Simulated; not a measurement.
# GeCl2 monolayer (1T), mode at q = (0.333, 0.333, 0) of 86.4i cm⁻¹, pattern of space group no. 147: energy from the parent against largest atomic shift, fitted and tested on a withheld row

System: GeCl2 monolayer (1T), mode at q = (0.333, 0.333, 0) of 86.4i cm⁻¹, pattern of space group no. 147, 3 Ge and 6 Cl in the cell. Cell as run: a = 6.822, b = 6.822, c = 29.200 Å, angles 90.0, 90.0, 60.0°, 9 atoms. From the study “What GeCl2 monolayer (1T) distorts into”.

Method: DFT PBE, scalar-relativistic, plane waves, PAW; PAW set soft_1. Settings shared by all rows: cutoff 420 eV. Each path keeps the symmetry of its pattern, so a lower phase may lie along a pattern not tried. In a sheet or slab the interpolated bending branch near Γ is rough, since the rotational sum rule isn't imposed. The starting cell was built on a prototype and not taken from a measurement.

Results; the value marked ? is withheld:

```csv
largest atomic shift (Å),energy from the parent (meV/atom)
0,0.00
0.04,-0.58
0.08,-2.23
0.14,?
0.22,-10.29
0.32,-5.24
0.45,44.90
```

Q: What energy from the parent should the row at largest atomic shift = 0.14 Å hold? Fit a suitable law to the other rows.

**Law.** Measured from the parent, where it is zero, the energy is expanded in even powers of the amplitude, as for a mode whose two signs are alike. In symbols, E = c2 u² + c4 u⁴ + c6 u⁶, with energy from the parent in meV/atom.

**Fit.** Least squares on 5 rows gives c2 = -366.107, c4 = 3252.53 and c6 = -1726.64.

```csv
largest atomic shift (Å),computed,fit,computed − fit
0.04,-0.58,-0.577,-0.003
0.08,-2.23,-2.210,-0.020
0.22,-10.29,-10.296,0.006
0.32,-5.24,-5.238,-0.002
0.45,44.90,44.900,0.000
```

The quadratic term is negative, so the parent is unstable along this mode; the fit's minimum lies at u = 0.243 Å, 10.6 meV/atom down.

**Prediction.** At largest atomic shift = 0.14 Å the law predicts -5.939 meV/atom. The computed value is -5.97 meV/atom, 0.031 below the prediction. The row lies between fitted rows, so this is an interpolation. The miss is 3.3 times the rms residual of the fit, 0.009.

Wall times in the study that this comes from, which may hold more runs than are used here (PBE, GeCl2, cutoff 420 eV), all on 8 threads of Arm Neoverse V2, shared host:

| run | atoms | k-mesh | q-mesh | runs | wall time |
| --- | --- | --- | --- | --- | --- |
| SCF | 3 | 6×6×1 | – | 1 | 1.1 s |
| cell relaxation | 3 | 6×6×1 | – | 1 | 4.2 s |
| cell relaxation | 3 | 9×9×1 | – | 2 | 2.2 s each |
| DFPT phonons and Raman tensors | 3 | 9×9×1 | – | 1 | 3.8 min |
| DFPT phonons | 3 | 9×9×1 | 3×3×1 | 1 | 75 s |
| SCF | 9 | 6×6×1 | – | 7 | 4.5 to 6.8 s each |

[Logs are printed without paths, hosts, clocks, repeated set-up lines and the standing remarks that a program may print on its own settings, such as how far it seeks lower states.]

[Hosts, paths, dates, database ids (printed as entryN), source tags and the programs' standing remarks are cut or masked in the printed files.]
